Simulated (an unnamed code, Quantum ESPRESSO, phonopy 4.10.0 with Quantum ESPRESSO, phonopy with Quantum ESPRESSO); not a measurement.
**TiSi3 (Pm-3m): what a setting does to phonons from forces**

Wanted: convergence of finite-displacement phonons of TiSi3 (Pm-3m).

Program: Quantum ESPRESSO 7.5. Level of theory: DFT LDA, scalar-relativistic, plane waves, PseudoDojo norm-conserving pseudopotentials (first level). Results are calculated unless marked as measured.

The structure was built from a prototype and need not be the compound's stable phase.

## 1. The structure

The structure is cubic, space group Pm-3m (No. 221). Conventional cell: a = 3.915 Å, b = 3.915 Å, c = 3.915 Å, α = 90.00°, β = 90.00°, γ = 90.00°. Nearest to Ti lie 12 Si at 2.77 Å. Nearest to Si lie 4 Ti at 2.77 Å and 8 Si at 2.77 Å. Farther neighbours are not listed.

Coordinates:

```cif
data_structure
_symmetry_space_group_name_H-M 'Pm-3m'
_symmetry_Int_Tables_number 221
_cell_length_a 3.9149
_cell_length_b 3.9149
_cell_length_c 3.9149
_cell_angle_alpha 90.000
_cell_angle_beta 90.000
_cell_angle_gamma 90.000
_cell_volume 60.00
loop_
_atom_site_label
_atom_site_type_symbol
_atom_site_symmetry_multiplicity
_atom_site_Wyckoff_symbol
_atom_site_fract_x
_atom_site_fract_y
_atom_site_fract_z
_atom_site_occupancy
Ti1 Ti 1 a 0.00000 0.00000 0.00000 1
Si1 Si 3 c 0.00000 0.50000 0.50000 1
```

## 2. A first look

A cheap run with smearing and empty bands tells whether the crystal has a gap, which sets the smearing width and the k meshes later on.

This step: DFT LDA, scalar-relativistic, plane waves, PAW; PAW set soft_1 (unnamed code).

Contents of input.yaml:

```yaml
crystal:
  lattice:
    - [3.91486764, 0.0, 0.0]
    - [0.0, 3.91486764, 0.0]
    - [0.0, 0.0, 3.91486764]
  atoms:
    - { symbol: Ti, position: [0.0, 0.0, 0.0] }
    - { symbol: Si, position: [0.0, 0.5, 0.5] }
    - { symbol: Si, position: [0.5, 0.0, 0.5] }
    - { symbol: Si, position: [0.5, 0.5, 0.0] }
kpoints:
  mp_grid: { grid: [6, 6, 6] }
hamiltonian:
  xc: lda
  pseudopotentials: { kind: paw, paw: { folder: soft_1 }, xc_functional: pbe }
scf:
  occupations: { method: gaussian, width: 0.1 }
output:
  forces: true
  stress: true
  eigenvalues: true
```

Started as:

```
dft run input.yaml --threads 4 --pin off --max-ram 9216MiB --backend cpu --events-out ev --progress --plain --runs-dir out
```

Numbers of over 12 decimals in the logs are rounded to 6 here.

Output:

```text
Engine: dft, aarch64-unknown-linux-gnu
Pseudopotentials: kind: paw
Pseudopotential: Ti, paw, valence charge 12, recommended cutoff 420 eV (normal), soft_1/Ti.paw
Pseudopotential: Si, paw, valence charge 4, recommended cutoff 420 eV (normal), soft_1/Si.paw
Functional definition: SPW92
  exchange = slater_x
  correlation = pw_c
Crystal: 4 atoms, lattice volume = 60.000 Å³
Basis set: ecut = 420 eV, 1189 PW (Γ)
Bands: 16, of which v1, the nominal top of the filled ones, is band 12 counted from 1 (11 counted from 0)
Symmetry: 48 space group operations
Space group: Pm-3m (ITA 221), of the structure as read, at distance tolerance 3.9e-5 Å
k-points: 20 of 216
Non-local potential: Ti, projectors of the file, l = 0: 3, l = 1: 2, l = 2: 3, l = 3: 1
Non-local potential: Si, projectors of the file, l = 0: 2, l = 1: 2, l = 2: 1
PAW form: soft (Blöchl's): semilocal exchange-correlation on the pseudo side does not see the compensation charge
[...]
E_closure    = -0.000000  (closes the sum)
  Σ components = -4276.573092   (vs F -4276.573092, Δ=0.00e0)
--- Forces (eV/Å), atoms counted from 1 ---
  atom   1  Ti    -0.00000000     0.00000000     0.00000000
  atom   2  Si     0.00000000    -0.00000000     0.00000000
  atom   3  Si     0.00000000    -0.00000000    -0.00000000
  atom   4  Si     0.00000000     0.00000000     0.00000000
  max |Σ_I F_I| component: 7.56e-31 eV/Å
--- Stress (GPa, compression-positive) ---
      -10.301238      -0.000000       0.000000
       -0.000000     -10.301238       0.000000
        0.000000       0.000000     -10.301238
  P = ⅓ Tr σ = -10.3012 GPa (-103.012 kbar)
--- Band table (eV; the first three rows and the last of 20) ---
  k-point 0: bands = [... 8 lower, 7.4840, 7.4840, 11.3875, 11.3875, 11.3875, 11.8965, 13.4685, 13.4685]
  k-point 1: bands = [... 8 lower, 7.5593, 8.6987, 11.1204, 11.1204, 11.4532, 11.9562, 12.6695, 13.8981]
  k-point 2: bands = [... 8 lower, 7.7181, 10.0869, 10.0978, 10.7550, 10.7550, 11.5925, 12.9570, 14.0551]
  k-point 19: bands = [... 8 lower, 6.5066, 6.5066, 6.5066, 11.5149, 12.4886, 12.4886, 13.5600, 13.5600]
[key lines of the parts left out:]
SCF converged after 7 iterations
Free energy (F): -4276.573092 eV
Fermi energy:    11.650836 eV
```

The job ended after 0.56 s (4 threads of Arm Neoverse V1, shared host; peak memory 0.3 GiB; 1.6 s of CPU time).

Numbers from this step:

```yaml
pressure: -10.30 GPa
volume_per_atom: 15.00 Å³
gap_on_the_k_mesh: 0 eV
```

No gap opens on this mesh, so smearing is kept; the start stands at -10 GPa.

## 3. The level's own cell, Quantum ESPRESSO LDA

A level has its own equilibrium cell, which is sought here. Plane waves with PseudoDojo NC potentials: the basis doesn't move with the atoms and converges with the cutoff.

This step: DFT LDA, scalar-relativistic, plane waves, PseudoDojo norm-conserving pseudopotentials (Quantum ESPRESSO 7.5).

Contents of relax.py:

```python
import os
import numpy as np
from ase.io import read, write
from ase.calculators.espresso import Espresso, EspressoProfile
from ase.constraints import FixSymmetry
from ase.optimize import BFGS
from ase.filters import FrechetCellFilter

def calculator(label):
    return Espresso(profile=EspressoProfile(command='mpirun -n 4 pw.x -nk 4', pseudo_dir=os.path.abspath('pseudo')), directory=label,
                    pseudopotentials={'Ti': 'Ti.upf', 'Si': 'Si.upf'}, kpts=(12, 12, 12),
                    input_data=dict(ecutwfc=88.0, ecutrho=352.0, occupations='smearing', smearing='fd', degauss=0.00735, conv_thr=1e-10,
                                    mixing_beta=0.7, electron_maxstep=200, tprnfor=True, tstress=True))

atoms = read('POSCAR')
atoms.set_constraint(FixSymmetry(atoms, symprec=1e-3))
atoms.calc = calculator('relax')
opt = BFGS(FrechetCellFilter(atoms), trajectory='relax.traj')
if not opt.run(fmax=0.002, steps=80):
    raise RuntimeError('relaxation not converged')
print('cell', atoms.cell.cellpar().round(4), 'volume per atom', round(atoms.get_volume() / len(atoms), 4))
```

Contents of POSCAR:

```
Ti Si
 1.0000000000000000
     3.9148676400000002    0.0000000000000000    0.0000000000000000
     0.0000000000000000    3.9148676400000002    0.0000000000000000
     0.0000000000000000    0.0000000000000000    3.9148676400000002
 Ti  Si 
   1   3
Direct
  0.0000000000000000  0.0000000000000000  0.0000000000000000
  0.0000000000000000  0.5000000000000000  0.5000000000000000
  0.5000000000000000  0.0000000000000000  0.5000000000000000
  0.5000000000000000  0.5000000000000000  0.0000000000000000
```

Started as:

```
python relax.py
```

Output:

```text
[clock times left out]
Step          Energy          fmax
BFGS:    0    -1963.222926        1.043133
BFGS:    1    -1963.267453        0.948924
BFGS:    2    -1963.458509        0.144875
BFGS:    3    -1963.462357        0.015712
BFGS:    4    -1963.462402        0.000284
cell [ 3.7735  3.7735  3.7735 90.     90.     90.    ] volume per atom 13.4335
```

Step by step:

| step | energy less that of the first step (eV) | volume (Å³) |
| --- | --- | --- |
| 1 | 0.0000 | 60.00 |
| 2 | -0.0445 | 59.33 |
| 3 | -0.2356 | 53.02 |
| 4 | -0.2394 | 53.81 |
| 5 | -0.2395 | 53.73 |

| conventional cell, symmetrised | before | after | change |
| --- | --- | --- | --- |
| a (Å) | 3.915 | 3.774 | -3.6 % |
| b (Å) | 3.915 | 3.774 | -3.6 % |
| c (Å) | 3.915 | 3.774 | -3.6 % |
| volume (Å³/atom) | 15.00 | 13.43 | -10.4 % |

Final coordinates:

```xyz
4
Lattice="3.7735 0.0000 0.0000 0.0000 3.7735 0.0000 0.0000 0.0000 3.7735" Properties=species:S:1:pos:R:3 pbc="T T T"
Ti    0.0000    0.0000    0.0000
Si    0.0000    1.8868    1.8868
Si    1.8868    0.0000    1.8868
Si    1.8868    1.8868    0.0000
```

Worked out from the results:

```yaml
volume_per_atom: 13.43 Å³
```

The cutoff is raised for this step, since the stress converges more slowly than the forces and a low one would shrink the cell.

## 4. Displaced cells, shift 0.02 Å

At the zone centre all cells move alike, so single atoms of the unit cell are moved, by 0.02 Å along the few directions that symmetry leaves unlike.

Contents of forces.py:

```python
import os
import numpy as np
from ase.io import read, write
from ase.calculators.espresso import Espresso, EspressoProfile
from glob import glob

def calculator(label):
    return Espresso(profile=EspressoProfile(command='mpirun -n 4 pw.x -nk 4', pseudo_dir=os.path.abspath('pseudo')), directory=label,
                    pseudopotentials={'Ti': 'Ti.upf', 'Si': 'Si.upf'}, kpts=(12, 12, 12),
                    input_data=dict(ecutwfc=76.0, ecutrho=304.0, occupations='smearing', smearing='fd', degauss=0.00735, conv_thr=1e-10,
                                    mixing_beta=0.7, electron_maxstep=200, tprnfor=True, tstress=False))

forces = []
for name in sorted(glob('POSCAR-*')):
    atoms = read(name, format='vasp')
    atoms.calc = calculator(name.replace('POSCAR', 'disp'))
    forces.append(atoms.get_forces())
    print(name, 'energy', round(atoms.get_potential_energy(), 6), 'eV  largest force', round(float(abs(forces[-1]).max()), 5), 'eV/A', flush=True)
np.save('forces.npy', np.array(forces))
```

Contents of POSCAR:

```
Ti Si
 1.0000000000000000
     3.7735443999999978    0.0000000000000000    0.0000000000000000
     0.0000000000000000    3.7735443999999978    0.0000000000000000
     0.0000000000000000    0.0000000000000000    3.7735443999999978
 Ti  Si 
   1   3
Direct
  0.0000000000000000  0.0000000000000000  0.0000000000000000
  0.0000000000000000  0.5000000000000000  0.5000000000000000
  0.5000000000000000  0.0000000000000000  0.5000000000000000
  0.5000000000000000  0.5000000000000000  0.0000000000000000
```

Contents of displace.py:

```python
import phonopy
from phonopy.interface.calculator import read_crystal_structure, write_supercells_with_displacements

cell, info = read_crystal_structure('POSCAR', interface_mode='vasp')
ph = phonopy.Phonopy(cell, supercell_matrix=[1, 1, 1], primitive_matrix='P')
ph.generate_displacements(distance=0.02)
write_supercells_with_displacements('vasp', ph.supercell, ph.supercells_with_displacements)
ph.save('phonopy_disp.yaml')
print(len(ph.supercells_with_displacements), 'displaced supercells of', len(ph.supercell), 'atoms')
```

Started as:

```
python displace.py
python forces.py
```

Output:

```text
POSCAR-001 energy -1963.460377 eV  largest force 0.09557 eV/A
POSCAR-002 energy -1963.460611 eV  largest force 0.084 eV/A
```

The largest force components lie between 0.084 and 0.096 eV/Å.

## 5. From forces to phonons, shift 0.02 Å

Forces over shifts give the constants, symmetry fills in the rest, and the drift of the forces is removed so that the acoustic modes vanish at Γ.

Contents of phonons.py:

```python
import numpy as np
import phonopy

ph = phonopy.load('phonopy_disp.yaml', produce_fc=False, is_nac=False)
f = np.load('forces.npy')
ph.forces = f - f.mean(axis=1, keepdims=True)
ph.produce_force_constants()
ph.symmetrize_force_constants()
ph.run_qpoints([[0, 0, 0]])
print('THz', np.round(ph.qpoints.frequencies[0], 3))
ph.set_irreps([0, 0, 0], degeneracy_tolerance=0.05)
ph.show_irreps()
```

Started as:

```
python phonons.py
```

Output:

```text
THz [-0.    -0.     0.     0.686  0.686  0.686  7.496  7.496  7.496  9.068
  9.068  9.068]

-------------------------------
  Irreducible representations
-------------------------------
q-point: [0. 0. 0.]
Point group: m-3m
Point group at q-point: m-3m

Original rotation matrices:

     1         2         3         4         5         6
 --------  --------  --------  --------  --------  --------
  1  0  0  -1  0  0   0 -1  0   0  1  0  -1  0  0   1  0  0
  0  1  0   0 -1  0   1  0  0  -1  0  0   0 -1  0   0  1  0
  0  0  1   0  0 -1   0  0  1   0  0 -1   0  0  1   0  0 -1

     7         8         9        10        11        12
 --------  --------  --------  --------  --------  --------
  0  1  0   0 -1  0   1  0  0  -1  0  0   0 -1  0   0  1  0
 -1  0  0   1  0  0   0 -1  0   0  1  0  -1  0  0   1  0  0
  0  0  1   0  0 -1   0  0 -1   0  0  1   0  0 -1   0  0  1

    13        14        15        16        17        18
 --------  --------  --------  --------  --------  --------
 -1  0  0   1  0  0   0  1  0   0 -1  0   0  0  1   0  0 -1
  0  1  0   0 -1  0   1  0  0  -1  0  0   1  0  0  -1  0  0
  0  0 -1   0  0  1   0  0 -1   0  0  1   0  1  0   0 -1  0

    19        20        21        22        23        24
 --------  --------  --------  --------  --------  --------
  0  0  1   0  0 -1   0  0  1   0  0 -1   0  0  1   0  0 -1
  0 -1  0   0  1  0  -1  0  0   1  0  0   0  1  0   0 -1  0
  1  0  0  -1  0  0   0 -1  0   0  1  0  -1  0  0   1  0  0

    25        26        27        28        29        30
 --------  --------  --------  --------  --------  --------
  0  0 -1   0  0  1   0  0 -1   0  0  1   0  0 -1   0  0  1
  1  0  0  -1  0  0   0 -1  0   0  1  0  -1  0  0   1  0  0
  0 -1  0   0  1  0  -1  0  0   1  0  0   0  1  0   0 -1  0

    31        32        33        34        35        36
 --------  --------  --------  --------  --------  --------
  0  0 -1   0  0  1   0  1  0   0 -1  0   1  0  0  -1  0  0
[...]
37        38        39        40        41        42
 --------  --------  --------  --------  --------  --------
[...]
43        44        45        46        47        48
 --------  --------  --------  --------  --------  --------
[...]
Transformation matrix:

 1.000  0.000  0.000
 0.000  1.000  0.000
 0.000  0.000  1.000

Rotation matrices after transformation matrix:

     E         i        C4        S4       C4^2       sgh
 --------  --------  --------  --------  --------  --------
[...]
C4        S4       C4^2       sgh       C2        sgd
 --------  --------  --------  --------  --------  --------
[...]
C4^2       sgh       C2        sgd       C3        S6
 --------  --------  --------  --------  --------  --------
[...]
C2        sgd       C3        S6        C4        S4
 --------  --------  --------  --------  --------  --------
[...]
C3        S6        C2        sgd       C3        S6
 --------  --------  --------  --------  --------  --------
[...]
C4        S4        C3        S6        C4        S4
 --------  --------  --------  --------  --------  --------
[...]
0  1  0   0 -1  0   0  0  1   0  0 -1   0  0  1   0  0 -1
  1  0  0  -1  0  0   1  0  0  -1  0  0   0 -1  0   0  1  0

    C3        S6        C2        sgd       C3        S6
 --------  --------  --------  --------  --------  --------
  0 -1  0   0  1  0  -1  0  0   1  0  0   0 -1  0   0  1  0
  0  0  1   0  0 -1   0  0  1   0  0 -1   0  0 -1   0  0  1
 -1  0  0   1  0  0   0  1  0   0 -1  0   1  0  0  -1  0  0

    C2        sgd       C3        S6        C4        S4
 --------  --------  --------  --------  --------  --------
 -1  0  0   1  0  0   0  1  0   0 -1  0   1  0  0  -1  0  0
  0  0 -1   0  0  1   0  0 -1   0  0  1   0  0 -1   0  0  1
  0 -1  0   0  1  0  -1  0  0   1  0  0   0  1  0   0 -1  0

Character table:

  1 (   0.000): T1u
    ( 3,   0.0) ( 3, 180.0) ( 1,   0.0) ( 1, 180.0) ( 1, 180.0) ( 1,   0.0)
    ( 1,   0.0) ( 1, 180.0) ( 1, 180.0) ( 1,   0.0) ( 1, 180.0) ( 1,   0.0)
    ( 1, 180.0) ( 1,   0.0) ( 1, 180.0) ( 1,   0.0) ( 0,   0.0) ( 0,   0.0)
    ( 1, 180.0) ( 1,   0.0) ( 0,   0.0) ( 0,   0.0) ( 1,   0.0) ( 1, 180.0)
    ( 0,   0.0) ( 0,   0.0) ( 1, 180.0) ( 1,   0.0) ( 0,   0.0) ( 0,   0.0)
    ( 1,   0.0) ( 1, 180.0) ( 0,   0.0) ( 0,   0.0) ( 1,   0.0) ( 1, 180.0)
    ( 0,   0.0) ( 0,   0.0) ( 1, 180.0) ( 1,   0.0) ( 0,   0.0) ( 0,   0.0)
    ( 1, 180.0) ( 1,   0.0) ( 0,   0.0) ( 0,   0.0) ( 1,   0.0) ( 1, 180.0)

  4 (   0.686): T1u
    ( 3,   0.0) ( 3, 180.0) ( 1,   0.0) ( 1, 180.0) ( 1, 180.0) ( 1,   0.0)
    ( 1,   0.0) ( 1, 180.0) ( 1, 180.0) ( 1,   0.0) ( 1, 180.0) ( 1,   0.0)
    ( 1, 180.0) ( 1,   0.0) ( 1, 180.0) ( 1,   0.0) ( 0,   0.0) ( 0,   0.0)
    ( 1, 180.0) ( 1,   0.0) ( 0,   0.0) ( 0,   0.0) ( 1,   0.0) ( 1, 180.0)
    ( 0,   0.0) ( 0,   0.0) ( 1, 180.0) ( 1,   0.0) ( 0,   0.0) ( 0,   0.0)
    ( 1,   0.0) ( 1, 180.0) ( 0,   0.0) ( 0,   0.0) ( 1,   0.0) ( 1, 180.0)
    ( 0,   0.0) ( 0,   0.0) ( 1, 180.0) ( 1,   0.0) ( 0,   0.0) ( 0,   0.0)
    ( 1, 180.0) ( 1,   0.0) ( 0,   0.0) ( 0,   0.0) ( 1,   0.0) ( 1, 180.0)

  7 (   7.496): T2u
[...]
10 (   9.068): T1u
    ( 3,   0.0) ( 3, 180.0) ( 1,   0.0) ( 1, 180.0) ( 1, 180.0) ( 1,   0.0)
    ( 1,   0.0) ( 1, 180.0) ( 1, 180.0) ( 1,   0.0) ( 1, 180.0) ( 1,   0.0)
    ( 1, 180.0) ( 1,   0.0) ( 1, 180.0) ( 1,   0.0) ( 0,   0.0) ( 0,   0.0)
    ( 1, 180.0) ( 1,   0.0) ( 0,   0.0) ( 0,   0.0) ( 1,   0.0) ( 1, 180.0)
    ( 0,   0.0) ( 0,   0.0) ( 1, 180.0) ( 1,   0.0) ( 0,   0.0) ( 0,   0.0)
    ( 1,   0.0) ( 1, 180.0) ( 0,   0.0) ( 0,   0.0) ( 1,   0.0) ( 1, 180.0)
    ( 0,   0.0) ( 0,   0.0) ( 1, 180.0) ( 1,   0.0) ( 0,   0.0) ( 0,   0.0)
    ( 1, 180.0) ( 1,   0.0) ( 0,   0.0) ( 0,   0.0) ( 1,   0.0) ( 1, 180.0)
```

Worked out from the results:

```
highest optical zone-centre mode (no LO-TO term) : 302.5 cm⁻¹
lowest optical zone-centre mode                  : 22.87 cm⁻¹
```

No LO-TO term; unit eigenvectors of the mass-weighted matrix. The modes at Γ (shares of kinetic energy by element, %):

| mode | frequency (cm⁻¹) | symmetry | Ti % | Si % |
| --- | --- | --- | --- | --- |
| 1 | 0.0 | T1u | 36 | 64 |
| 2 | 0.0 | T1u | 36 | 64 |
| 3 | 0.0 | T1u | 36 | 64 |
| 4 | 22.9 | T1u | 34 | 66 |
| 5 | 22.9 | T1u | 34 | 66 |
| 6 | 22.9 | T1u | 34 | 66 |
| 7 | 250.0 | T2u | 0 | 100 |
| 8 | 250.0 | T2u | 0 | 100 |
| 9 | 250.0 | T2u | 0 | 100 |
| 10 | 302.5 | T1u | 29 | 71 |
| 11 | 302.5 | T1u | 29 | 71 |
| 12 | 302.5 | T1u | 29 | 71 |

Displacements in mode 6 (22.9 cm⁻¹), the largest set to 1:
```
Ti1  0.03 -0.02 -0.55
Si2 -0.05  0.00 -0.03
Si3  0.00  0.04 -0.03
Si4  0.00  0.00  1.00
```

Displacements in mode 12 (302.5 cm⁻¹), the largest set to 1:
```
Ti1  0.00  0.00  0.78
Si2  0.00  0.00 -1.00
Si3  0.00  0.00 -1.00
Si4  0.00  0.00  0.68
```

The lowest optical mode at Γ lies at 23 cm⁻¹.

## 6. Forces on displaced atoms, shift 0.001 Å

A small shift can drown in the noise of the forces and a large one picks up anharmonic terms, so the shift is scanned.

forces.py is that of step 4.

POSCAR is that of step 4.

displace.py: that of step 4 with these lines changed.

```diff
@@ -5,3 +5,3 @@
 ph = phonopy.Phonopy(cell, supercell_matrix=[1, 1, 1], primitive_matrix='P')
-ph.generate_displacements(distance=0.02)
+ph.generate_displacements(distance=0.001)
 write_supercells_with_displacements('vasp', ph.supercell, ph.supercells_with_displacements)
```

Started as:

```
python displace.py
python forces.py
```

Output:

```text
POSCAR-001 energy -1963.46133 eV  largest force 0.00477 eV/A
POSCAR-002 energy -1963.46133 eV  largest force 0.0042 eV/A
```

The largest force components lie between 0.0042 and 0.0048 eV/Å; forces this small want a tight SCF.

## 7. Force constants by phonopy, shift 0.001 Å

phonons.py is that of step 5.

Started as:

```
python phonons.py
```

Output:

```text
THz [-0.     0.     0.     0.642  0.642  0.642  7.494  7.494  7.494  9.064
  9.064  9.064]

-------------------------------
  Irreducible representations
-------------------------------
q-point: [0. 0. 0.]
Point group: m-3m
Point group at q-point: m-3m

Original rotation matrices:

     1         2         3         4         5         6
 --------  --------  --------  --------  --------  --------
  1  0  0  -1  0  0   0 -1  0   0  1  0  -1  0  0   1  0  0
  0  1  0   0 -1  0   1  0  0  -1  0  0   0 -1  0   0  1  0
  0  0  1   0  0 -1   0  0  1   0  0 -1   0  0  1   0  0 -1

     7         8         9        10        11        12
 --------  --------  --------  --------  --------  --------
[...]
13        14        15        16        17        18
 --------  --------  --------  --------  --------  --------
[...]
37        38        39        40        41        42
[...]
43        44        45        46        47        48
[...]
Transformation matrix:

 1.000  0.000  0.000
 0.000  1.000  0.000
 0.000  0.000  1.000
[...]
C4^2       sgh       C2        sgd       C3        S6
[...]
C2        sgd       C3        S6        C4        S4
[...]
C3        S6        C2        sgd       C3        S6
[...]
C4        S4        C3        S6        C4        S4
[...]
C3        S6        C2        sgd       C3        S6
 --------  --------  --------  --------  --------  --------
[...]
C2        sgd       C3        S6        C4        S4
 --------  --------  --------  --------  --------  --------
[...]
0  0 -1   0  0  1   0  0 -1   0  0  1   0  0 -1   0  0  1
  0 -1  0   0  1  0  -1  0  0   1  0  0   0  1  0   0 -1  0

Character table:

  1 (  -0.000): T1u
    ( 3,   0.0) ( 3, 180.0) ( 1,   0.0) ( 1, 180.0) ( 1, 180.0) ( 1,   0.0)
    ( 1,   0.0) ( 1, 180.0) ( 1, 180.0) ( 1,   0.0) ( 1, 180.0) ( 1,   0.0)
    ( 1, 180.0) ( 1,   0.0) ( 1, 180.0) ( 1,   0.0) ( 0,   0.0) ( 0,   0.0)
[...]
4 (   0.642): T1u
[...]
7 (   7.494): T2u
[...]
10 (   9.064): T1u
[...]
( 0,   0.0) ( 0,   0.0) ( 1, 180.0) ( 1,   0.0) ( 0,   0.0) ( 0,   0.0)
    ( 1, 180.0) ( 1,   0.0) ( 0,   0.0) ( 0,   0.0) ( 1,   0.0) ( 1, 180.0)
```

The highest optical mode goes from 302.5 cm⁻¹ in the first run to 302.3 cm⁻¹ in the same cell.

(Part 1 of 2 ends here.)

[Host names and launcher messages were left out of these logs when they were recorded.]

[Logs are printed without paths, hosts, clocks, repeated set-up lines and the standing remarks that a program may print on its own settings, such as how far it seeks lower states.]

[Hosts, paths, dates, database ids (printed as entryN), source tags and the programs' standing remarks are cut or masked in the printed files.]
